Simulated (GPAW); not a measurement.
## Na chain with one Se atom in line: current against bias, fitted and tested on a withheld row

System: Na chain with one Se atom in line, 14 Na and 1 Se in the cell. Cell as run: a = 9.000, b = 9.000, c = 48.208 Å, angles 90.0, 90.0, 90.0°, 15 atoms. From the study “A Na chain with one Se atom in line: relaxation, then transmission at several levels”.

Method: GPAW LCAO, PAW setups; relaxation of the junction within the symmetry of its start, lead ends held; GPAW LCAO, PAW setups; Landauer transmission from Green's functions with principal layers (ASE), zero bias (GPAW 26.7.0). Settings shared by all rows: DZP basis, PBE, grid spacing 0.2 Å, smearing width 0.1 eV, energies (-2, 2, 0.025) eV, broadening 0.0001 eV, 1×1×2 SCF mesh, 9 k-points along the leads, period 13.2 Å, temperature 300 K. The leads kept an estimated spacing and the cell its length, so the junction may be under some tension or compression. The geometry comes from the orbital basis, which tends to overbind, and kept the symmetry of the start, so a structure of lower symmetry may lie lower. The currents use the zero-bias T(E) throughout, which holds only while the bias is small against the distance to the nearest feature.

Current through one cell, from the zero-bias transmission. not self-consistent under bias; the bias window is split evenly.

The table, with one value held back:

```csv
bias (V),current (μA)
0.1,0.84
0.2,1.66
0.5,3.96
1,?
1.5,9.42
2,11.65
```

Fit the rows given and predict the current at bias = 1 V.

**Law.** With a transmission fixed at zero bias and a window split evenly, the current is odd in the bias: the first term is the conductance and the next ones follow the change of the transmission across the window. In symbols, I = c1 V + c3 V³ + c5 V⁵, with current in μA.

**Fit.** Least squares on 5 rows gives c1 = 8.2426, c3 = -1.2174 and c5 = 0.15325.

```csv
bias (V),computed,fit,computed − fit
0.1,0.84,0.823,0.017
0.2,1.66,1.639,0.021
0.5,3.96,3.974,-0.014
1.5,9.42,9.419,0.001
2,11.65,11.650,0.000
```

In this fit the linear term is a conductance of 0.106 G₀ (G₀ = 77.48 μS).

**Prediction.** At bias = 1 V the law predicts 7.178 μA. The computed value is 7.05 μA, 0.128 below the prediction (1.8 % of it). The row lies between fitted rows, so this is an interpolation. The miss is 9.4 times the rms residual of the fit, 0.014.

Measured cost: 1.9 min on 1 thread of Arm Neoverse V1, shared host (GPAW, transmission, PBE, LCAO, Na14Se, 15 atoms, k-mesh 1×1×2, basis dzp, transverse mesh 1×1).

[Logs are printed without paths, hosts, clocks, repeated set-up lines and the standing remarks that a program may print on its own settings, such as how far it seeks lower states.]

[Hosts, paths, dates, database ids (printed as entryN), source tags and the programs' standing remarks are cut or masked in the printed files.]
